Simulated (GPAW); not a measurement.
# Calculated records

## Ballistic transport through H2 in line between two Li chains, cheap and dear

The cell holds 12 atoms: 10 Li and 2 H. Cell: a = 9.000 Å, b = 9.000 Å, c = 30.650 Å, α = 90.0°, β = 90.0°, γ = 90.0°. Regions: left lead, 5 atoms (5 Li); channel, 2 atoms (2 H); right lead, 5 atoms (5 Li). Vacuum lies along a and b. The structure is stacked along c, and the current runs across the ab planes.

```
method                                             : GPAW LCAO, PAW setups; Landauer transmission from Green's functions with principal layers (ASE), zero bias (and 1 further level or step)
program                                            : GPAW 26.7.0
settings of one run                                : DZP basis, PBE, grid spacing 0.2 Å, smearing width 0.1 eV, energies (-2, 2, 0.05) eV, broadening 0.0001 eV, 1×1×3 SCF mesh, 13 k-points along the leads, period 8.85 Å, temperature 300 K, bias (0.1, 0.2, 0.5, 1, 1.5, 2) V
cost                                               : 6 runs, 4.4 min in all on 1 thread of Arm Neoverse N1, shared host (the runs of this entry)
notes                                              : The geometry was built from estimated bond lengths and not relaxed, so the numbers describe this model structure. The currents use the zero-bias T(E) throughout, which holds only while the bias is small against the distance to the nearest feature.
conductance                                        : 0.710 G₀
transmission at the Fermi level, mean of the spins : 0.712
thermopower                                        : -4.14 μV/K
```

In the dzp basis the junction conducts 0.710 G₀ at 300 K, with T = 0.712 a spin at the Fermi level; no smaller basis tried comes within 10 % of that conductance. At the Fermi level one eigenchannel carries the current (0.71).

[Logs are printed without paths, hosts, clocks, repeated set-up lines and the standing remarks that a program may print on its own settings, such as how far it seeks lower states.]

[Hosts, paths, dates, database ids (printed as entryN), source tags and the programs' standing remarks are cut or masked in the printed files.]
